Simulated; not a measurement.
# Calculated records

```xyz
10
Lattice="3.677 0.000 0.000 0.000 3.677 0.000 0.000 0.000 25.015" Properties=species:S:1:pos:R:3 subject="Simulated STM of 1 layer of MgS on Cu(100)" method="plane-wave DFT, PBE-D3(BJ), built-in PAW; Tersoff-Hamann images (and 3 further levels or steps)" program="unnamed code" settings_of_one_run="cutoff 420 eV, 16×16×1 k-mesh, Fermi-Dirac occupations, smearing width 0.05 eV, surface 1 layer of MgS on Cu(100), biases (-0.2, -0.7, -1.5, 0.2, 0.7, 1.5) V, heights (3, 5) Å" cost="6 runs, 8.4 min in all on 4 threads of Arm Neoverse V2, shared host (the runs of this entry)" notes="The program’s warnings: published levels not confirmed and xc potential rough in thin density. The metal is strained in the plane to fit the layer, and one registry was run." work_function="3.78 eV" filled_states_sample_bias_minus_0p2_v_setpoint_the_mean_density_at_3_a="corrugation 0.54 Å, highest over S" filled_states_sample_bias_minus_0p2_v_setpoint_the_mean_density_at_5_a="corrugation 0.28 Å, highest over S" filled_states_sample_bias_minus_0p7_v_setpoint_the_mean_density_at_3_a="corrugation 0.69 Å, highest over S" filled_states_sample_bias_minus_0p7_v_setpoint_the_mean_density_at_5_a="corrugation 0.29 Å, highest over S" filled_states_sample_bias_minus_1p5_v_setpoint_the_mean_density_at_3_a="corrugation 0.64 Å, highest over S" filled_states_sample_bias_minus_1p5_v_setpoint_the_mean_density_at_5_a="corrugation 0.22 Å, highest over S" empty_states_sample_bias_plus_0p2_v_setpoint_the_mean_density_at_3_a="corrugation 0.28 Å, highest over S" empty_states_sample_bias_plus_0p2_v_setpoint_the_mean_density_at_5_a="corrugation 0.065 Å, highest over S" empty_states_sample_bias_plus_0p7_v_setpoint_the_mean_density_at_3_a="corrugation 0.078 Å, highest over Mg" empty_states_sample_bias_plus_0p7_v_setpoint_the_mean_density_at_5_a="corrugation 0.0064 Å, too flat to name a site" empty_states_sample_bias_plus_1p5_v_setpoint_the_mean_density_at_3_a="corrugation 0.12 Å, highest over Mg" empty_states_sample_bias_plus_1p5_v_setpoint_the_mean_density_at_5_a="corrugation 0.012 Å, highest over S"
Cu    0.000    1.838    8.500
Cu    1.838    0.000    8.500
Cu    0.000    0.000   10.305
Cu    1.838    1.838   10.305
Cu    0.000    1.838   12.034
Cu    1.838    0.000   12.034
Cu    0.000    0.000   13.589
Cu    1.838    1.838   13.972
S     1.838    1.838   16.357
Mg    0.000    0.000   16.131
```

[Logs are printed without paths, hosts, clocks, repeated set-up lines and the standing remarks that a program may print on its own settings, such as how far it seeks lower states.]

[Hosts, paths, dates, database ids (printed as entryN), source tags and the programs' standing remarks are cut or masked in the printed files.]
